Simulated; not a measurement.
# Zn/BN/Cu: the effect of an inserted layer, part 4 of 6

The clean Zn/BN/Cu junction against two with a changed interface. The lower electrode is Zn hcp(0001), the upper one Cu fcc(111); the barrier is BN zinc blende(111) (whole bilayers). In the first transport cell, after relaxation, the nearest pair of electrode and barrier is Zn–N at 2.06 Å, along the normal, at the lower face and Cu–B at 2.48 Å, at a slant, at the upper one. Added layers are forced onto the same net, whatever their own spacing. All share a net of side 2.613 Å, which strains the lower electrode by -1.8 %, the upper one by +1.8 % and the barrier by +1.8 %, against typed lattice constants near PBE's. The first steps treat the bulk electrodes alone.

PBE DFT, plane waves, PAW files (the session's first sound run).

So far, transmission at the Fermi level (a spin, zone mean): step 5 (the open system: T(E), inserted clean, atomic planes in the barrier 8) 0.0175; step 6 (conductance on a fine mesh, inserted clean, atomic planes in the barrier 8) 0.0172.

**7. Relaxation, 18 atoms, inserted 2 monolayer of Al at the left face**

This step: PBE DFT, plane waves, PAW files.

System of this step: Zn/2 monolayer of Al/BN/Cu. The cell holds 18 atoms: 4 Zn, 2 Al, 4 N, 4 B and 4 Cu. Its edges and angles: a = 2.613 Å, b = 2.613 Å, c = 43.746 Å, α = 90.0°, β = 90.0°, γ = 120.0°. Vacuum lies along c.

The new interface needs a relaxation of its own, since bond lengths at the faces set the dipole and the overlap. A short slab in vacuum serves: only the barrier and the layers next to it are taken over, and later cells can add or drop layers in the barrier's middle. The dipole correction removes the field that unlike faces would set up across the vacuum.

Contents of input.yaml:

```yaml
crystal:
  lattice:
    - [2.613, 0.0, 0.0]
    - [-1.3065, 2.2629243801, 0.0]
    - [0.0, 0.0, 43.7461811312]
  atoms:
    - { symbol: Zn, position: [0.0, 0.0, 0.1828731056] }
    - { symbol: Zn, position: [0.33333333, 0.66666667, 0.2401492329] }
    - { symbol: Zn, position: [0.0, 0.0, 0.2974253603] }
    - { symbol: Zn, position: [0.33333333, 0.66666667, 0.3547014877] }
    - { symbol: Al, position: [0.66666667, 0.33333333, 0.3996967094] }
    - { symbol: Al, position: [0.0, 0.0, 0.4395264718] }
    - { symbol: "N", position: [0.0, 0.0, 0.4845589741] }
    - { symbol: B, position: [0.33333333, 0.66666667, 0.4963850041] }
    - { symbol: "N", position: [0.33333333, 0.66666667, 0.5318630944] }
    - { symbol: B, position: [0.66666667, 0.33333333, 0.5436891244] }
    - { symbol: "N", position: [0.66666667, 0.33333333, 0.5791672147] }
    - { symbol: B, position: [0.0, 0.0, 0.5909932447] }
    - { symbol: "N", position: [0.0, 0.0, 0.626471335] }
    - { symbol: B, position: [0.33333333, 0.66666667, 0.638297365] }
    - { symbol: Cu, position: [0.66666667, 0.33333333, 0.6752145335] }
    - { symbol: Cu, position: [0.0, 0.0, 0.7225186538] }
    - { symbol: Cu, position: [0.33333333, 0.66666667, 0.7698227741] }
    - { symbol: Cu, position: [0.66666667, 0.33333333, 0.8171268944] }
kpoints:
  mp_grid: { grid: [12, 12, 1] }
scf:
  occupations: { method: fermi_dirac, width: 0.1 }
  max_iter: 150
hamiltonian:
  xc: pbe
efield:
  axis: 3
  dipole_correction: true
relax:
  f_tol: 0.04
  max_steps: 60
output:
  forces: true
```

Started as:

```console
$ dft run input.yaml --threads 4 --pin off --max-ram 12288MiB --backend cpu --events-out ev --progress --plain --runs-dir out
```

Numbers of over 12 decimals in the logs are rounded to 6 here.

What it wrote:

```text
[...]
Crystal: 18 atoms, lattice volume = 258.672 Å³
Basis set: ecut = 420 eV, 5205 PW (Γ), exchange–correlation on 36×36×600 points (8 copies of the dense FFT grid, shifted against one another)
Bands: 99, of which v1, the nominal top of the filled ones, is band 81 counted from 1 (80 counted from 0)
Symmetry: 6 space group operations
[...]
k-points: 19 of 144 (time reversal used)
[...]
SCF iter   1: F=—  HF=-43016.760122 eV  |F-HF|=—  |Δ(HF+E_count)|=         —  Δρ=2.34e-2  dr2=1.07e2  ethr=1.77e-3  p=-0.053 e·Å  D=-3.74e-2 V/Å  ΔV_dip=1.64 eV  dr2_dipole=8.30e1  V_vac-E_F(+/−)=5.54/3.91 eV  ⟨swp⟩=10.4  Hψ=10168  notcnv=0  defer=78
[...]
SCF iter  10: F=-43015.898064 eV  HF=-43015.898069 eV  |F-HF|=4.37e-6  |Δ(HF+E_count)|=   3.55e-6  Δρ=3.08e-5  dr2=6.52e-6  ethr=2.47e-8  p=-0.021 e·Å  D=-1.46e-2 V/Å  ΔV_dip=0.64 eV  dr2_dipole=5.56e-7  V_vac-E_F(+/−)=4.76/4.12 eV  ⟨swp⟩=4.4  Hψ=7775  notcnv=0
SCF 1 converged in 10 iterations: F = -43015.898064 eV  dr2 = 6.52e-6
[...]
relax step   1: F+E_penalty+E_count = -43015.89806430 eV  Δ(F+E_penalty+E_count) = +0.000e0 eV  max|allowed force component| = 5.586e0 eV/Å  Δτ_max = 0.0000 Å  (10 SCF iters, dr2 threshold 4.00e-5 eV, accepted)
[...]
SCF iter   7: F=-43016.958417 eV  HF=-43016.958443 eV  |F-HF|=2.63e-5  |Δ(HF+E_count)|=   1.41e-5  Δρ=5.87e-5  dr2=3.15e-5  ethr=6.17e-8  p=-0.024 e·Å  D=-1.65e-2 V/Å  ΔV_dip=0.72 eV  dr2_dipole=3.76e-7  V_vac-E_F(+/−)=4.74/4.02 eV  ⟨swp⟩=4.2  Hψ=7798  notcnv=0
SCF 2 converged in 7 iterations: F = -43016.958417 eV  dr2 = 3.15e-5
relax step   2: F+E_penalty+E_count = -43016.95841684 eV  Δ(F+E_penalty+E_count) = -1.060e0 eV  max|allowed force component| = 2.491e0 eV/Å  Δτ_max = 0.1948 Å  (7 SCF iters, dr2 threshold 1.00e-4 eV, accepted)
[...]
SCF iter   7: F=-43017.453324 eV  HF=-43017.453374 eV  |F-HF|=5.06e-5  |Δ(HF+E_count)|=   3.03e-6  Δρ=8.24e-5  dr2=5.21e-5  ethr=6.17e-8  p=-0.026 e·Å  D=-1.82e-2 V/Å  ΔV_dip=0.80 eV  dr2_dipole=7.05e-6  V_vac-E_F(+/−)=4.72/3.93 eV  ⟨swp⟩=4.1  Hψ=7867  notcnv=0
SCF 3 converged in 7 iterations: F = -43017.453324 eV  dr2 = 5.21e-5
relax step   3: F+E_penalty+E_count = -43017.45332361 eV  Δ(F+E_penalty+E_count) = -4.949e-1 eV  max|allowed force component| = 6.056e-1 eV/Å  Δτ_max = 0.1948 Å  (7 SCF iters, dr2 threshold 1.00e-4 eV, accepted)
[... from here on, the SCF cycles and remarks between the steps are left out ...]
relax step   4: F+E_penalty+E_count = -43017.70834440 eV  Δ(F+E_penalty+E_count) = -2.550e-1 eV  max|allowed force component| = 2.709e-1 eV/Å  Δτ_max = 0.1947 Å  (9 SCF iters, dr2 threshold 2.29e-5 eV, accepted)
relax step   5: F+E_penalty+E_count = -43017.87542206 eV  Δ(F+E_penalty+E_count) = -1.671e-1 eV  max|allowed force component| = 1.976e-1 eV/Å  Δτ_max = 0.1942 Å  (11 SCF iters, dr2 threshold 4.59e-6 eV, accepted)
relax step   6: F+E_penalty+E_count = -43017.96663902 eV  Δ(F+E_penalty+E_count) = -9.122e-2 eV  max|allowed force component| = 1.026e-1 eV/Å  Δτ_max = 0.1968 Å  (9 SCF iters, dr2 threshold 7.81e-6 eV, accepted)
relax step   7: F+E_penalty+E_count = -43018.01977324 eV  Δ(F+E_penalty+E_count) = -5.313e-2 eV  max|allowed force component| = 8.497e-2 eV/Å  Δτ_max = 0.2000 Å  (10 SCF iters, dr2 threshold 2.84e-6 eV, accepted)
relax step   8: F+E_penalty+E_count = -43018.05552622 eV  Δ(F+E_penalty+E_count) = -3.575e-2 eV  max|allowed force component| = 6.405e-2 eV/Å  Δτ_max = 0.1972 Å  (10 SCF iters, dr2 threshold 1.95e-6 eV, accepted)
relax step   9: F+E_penalty+E_count = -43018.07485021 eV  Δ(F+E_penalty+E_count) = -1.932e-2 eV  max|allowed force component| = 1.286e-1 eV/Å  Δτ_max = 0.1948 Å  (10 SCF iters, dr2 threshold 2.33e-6 eV, accepted)
relax step  10: F+E_penalty+E_count = -43018.08317331 eV  Δ(F+E_penalty+E_count) = -8.323e-3 eV  max|allowed force component| = 1.348e-1 eV/Å  Δτ_max = 0.1952 Å  (9 SCF iters, dr2 threshold 9.40e-6 eV, accepted)
relax step  11: F+E_penalty+E_count = -43018.09587551 eV  Δ(F+E_penalty+E_count) = -1.270e-2 eV  max|allowed force component| = 3.684e-2 eV/Å  Δτ_max = 0.1929 Å  (9 SCF iters, dr2 threshold 1.82e-5 eV, accepted)
relax step  12: F+E_penalty+E_count = -43018.09587879 eV  Δ(F+E_penalty+E_count) = -3.280e-6 eV  max|allowed force component| = 3.684e-2 eV/Å  Δτ_max = 0.0000 Å  (5 SCF iters, accepted)
SCF iter   1: F=—  HF=-43018.106664 eV  |F-HF|=—  |Δ(HF+E_count)|=         —  Δρ=4.15e-3  dr2=6.51e-2  ethr=3.74e-4  p=-0.019 e·Å  D=-1.30e-2 V/Å  ΔV_dip=0.57 eV  dr2_dipole=1.12e-3  V_vac-E_F(+/−)=4.71/4.14 eV  ⟨swp⟩=4.7  Hψ=5314  notcnv=0  defer=132
[...]
SCF iter  10: F=-43018.097280 eV  HF=-43018.097280 eV  |F-HF|=3.74e-8  |Δ(HF+E_count)|=   1.18e-7  Δρ=3.80e-6  dr2=4.63e-8  ethr=6.17e-11  p=-0.018 e·Å  D=-1.27e-2 V/Å  ΔV_dip=0.56 eV  dr2_dipole=2.09e-9  V_vac-E_F(+/−)=4.71/4.15 eV  ⟨swp⟩=4.5  Hψ=8468  notcnv=0
[...]
SCF 13 converged in 10 iterations: F = -43018.097280 eV  dr2 = 4.63e-8
relax step  13: F+E_penalty+E_count = -43018.09727966 eV  Δ(F+E_penalty+E_count) = -1.401e-3 eV  max|allowed force component| = 2.581e-2 eV/Å  Δτ_max = 0.0871 Å  (10 SCF iters, accepted)
SCF converged after 10 iterations
Free energy (F): -43018.097280 eV
[...]
Internal energy: -43017.959050 eV  (E = F + TS)
E sigma→0 (E₀):  -43018.028165 eV
Entropy (-TS):   -0.138230 eV (-7.679 meV/atom)
Fermi energy:    7.777949 eV
Dipole field:    D = -0.012791 V/Å  (p = -0.018285 e·Å, saw-weighted, corrected)
Work function:   Φ+ = 4.7095 eV   Φ− = 4.1502 eV
[...]
Vacuum region:   at the solve's end the planar-averaged density reaches 9.28e-5 e/Å³ inside the ramp window [0.9197, 0.0654] (bound 1e-5 e/Å³), and -1.99e-5 e/Å³ on another of its planes
[...]
--- Forces (eV/Å), atoms counted from 1 ---
  atom   1  Zn    -0.00000000    -0.00000000     0.00144889
  atom   2  Zn     0.00000000     0.00000000     0.00427290
  atom   3  Zn     0.00000000    -0.00000000    -0.00311250
  atom   4  Zn     0.00000000     0.00000000    -0.00110479
  atom   5  Al     0.00000000     0.00000000    -0.00164505
  atom   6  Al     0.00000000    -0.00000000     0.00146552
  atom   7  N     -0.00000000     0.00000000    -0.02314121
  atom   8  B      0.00000000    -0.00000000     0.02396137
  atom   9  N      0.00000000     0.00000000    -0.01944968
  atom  10  B     -0.00000000    -0.00000000     0.02085443
  atom  11  N      0.00000000     0.00000000    -0.02261069
  atom  12  B      0.00000000    -0.00000000     0.02581162
  atom  13  N     -0.00000000     0.00000000    -0.02165972
  atom  14  B      0.00000000    -0.00000000     0.01336331
  atom  15  Cu     0.00000000     0.00000000    -0.00074148
  atom  16  Cu     0.00000000     0.00000000     0.00189259
  atom  17  Cu     0.00000000     0.00000000     0.00126262
  atom  18  Cu     0.00000000    -0.00000000    -0.00090315
  max |Σ_I F_I| component: 3.50e-5 eV/Å
--- Relaxed structure (13 steps of the walk, 13 accepted, 0 SCFs on fresh bases) ---
  F+E_penalty+E_count = -43018.09727966 eV   max|allowed force component| = 2.581e-2 eV/Å
  atoms:
[...]
- { symbol: Zn, position: [0.333333, 0.666667, 0.208985] }
    - { symbol: Zn, position: [1.4391779952674162e-17, -1.804683506714641e-17, 0.269003] }
    - { symbol: Zn, position: [0.333333, 0.666667, 0.327640] }
    - { symbol: Al, position: [0.666667, 0.333333, 0.385160] }
    - { symbol: Al, position: [1.439177995267417e-17, -1.8046835067146394e-17, 0.446190] }
    - { symbol: N, position: [1.4391779952674174e-17, -1.8046835067146384e-17, 0.491658] }
    - { symbol: B, position: [0.333333, 0.666667, 0.502769] }
    - { symbol: N, position: [0.333333, 0.666667, 0.539319] }
    - { symbol: B, position: [0.666667, 0.333333, 0.550776] }
    - { symbol: N, position: [0.666667, 0.333333, 0.587137] }
    - { symbol: B, position: [1.4391779952674174e-17, -1.8046835067146384e-17, 0.598563] }
    - { symbol: N, position: [1.4391779952674174e-17, -1.8046835067146387e-17, 0.635114] }
    - { symbol: B, position: [0.333333, 0.666667, 0.646729] }
    - { symbol: Cu, position: [0.666667, 0.333333, 0.691664] }
[...]
- { symbol: Cu, position: [0.333333, 0.666667, 0.786473] }
    - { symbol: Cu, position: [0.666667, 0.333333, 0.833104] }
```

Run time: 2.6 min. Hardware: 4 threads of Arm Neoverse V2, shared host; peak memory 1.1 GiB.

The steps of the relaxation:

```tsv
step	energy less that of the first step (eV)	largest force component (eV/Å)
1	0.0000	5.5864
2	-1.0604	2.4914
3	-1.5553	0.6056
4	-1.8103	0.2709
5	-1.9774	0.1976
6	-2.0686	0.1026
7	-2.1217	0.0850
8	-2.1575	0.0641
9	-2.1768	0.1286
10	-2.1851	0.1348
11	-2.1978	0.0368
12	-2.1978	0.0368
13	-2.1992	0.0258
```

Forces are held to the 6 operations that the run works with; a distortion that breaks them can't arise in this run.

The atoms that moved most (Å):

```tsv
atom	dx	dy	dz	length
Zn1	0.000	0.000	-1.415	1.415
Zn2	0.000	0.000	-1.363	1.363
Zn3	0.000	0.000	-1.243	1.243
Zn4	0.000	0.000	-1.184	1.184
Cu16	0.000	0.000	0.751	0.751
Cu17	0.000	0.000	0.728	0.728
Cu15	0.000	0.000	0.720	0.720
Cu18	0.000	0.000	0.699	0.699
```

This step gave:

```yaml
free_energy: -43018.0973 eV
fermi_energy: 7.778 eV
```

The largest force component on a free atom ends at 0.026 eV/Å. At one or more of this run's solves the program warned of density in the dipole ramp over its bound, where dipole, forces and levels can be off.

(Continued in part 5 of 6.)

[Logs are printed without paths, hosts, clocks, repeated set-up lines and the standing remarks that a program may print on its own settings, such as how far it seeks lower states.]

[Hosts, paths, dates, database ids (printed as entryN), source tags and the programs' standing remarks are cut or masked in the printed files.]
